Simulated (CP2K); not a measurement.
The O K edge of maleic anhydride was computed by TDDFT (CP2K XAS_TDP, aug-cc-pVDZ, TDA) at these levels: PBEh(45%), PBEh(45%) + GW2X and PBEh(60%). The first three lines of O1 (bonded to C) with a strength over 0.0015, energy in eV and strength:

```csv
run,first,second,third
1,531.26 (0.038),536.40 (0.005),538.03 (0.004)
2,532.25 (0.045),538.69 (0.004),540.06 (0.010)
3,526.44 (0.038),531.58 (0.005),533.21 (0.004)
```

Q: Which run is which?

Run 1: PBEh(45%) + GW2X (45 % exact exchange). Run 2: PBEh(60%) (60 % exact exchange). Run 3: PBEh(45%) (45 % exact exchange). Self-interaction lifts the core level, so the uncorrected lines rise with the share of exact exchange. The GW2X run keeps the spacings of its parent: 5.14 eV between the first two lines in run 1, 5.14 eV in run 3. Its shift is +4.82 eV, since the Kohn–Sham level at this share of exchange lies that far above the quasiparticle level.

What the underlying runs cost (CP2K, core-level spectrum, C4H2O3, 9 atoms, basis aug-cc-pVDZ), all on 4 threads of Arm Neoverse V1, shared host:

| level | runs | wall time |
| --- | --- | --- |
| PBEh(45%), all-electron | 2 | 18 to 49 s each |
| PBEh(60%), all-electron | 1 | 47 s |

[Banner, clock and machine lines of the logs are left out without a mark of their own.]

[Logs are printed without paths, hosts, clocks, repeated set-up lines and the standing remarks that a program may print on its own settings, such as how far it seeks lower states.]

[Hosts, paths, dates, database ids (printed as entryN), source tags and the programs' standing remarks are cut or masked in the printed files.]
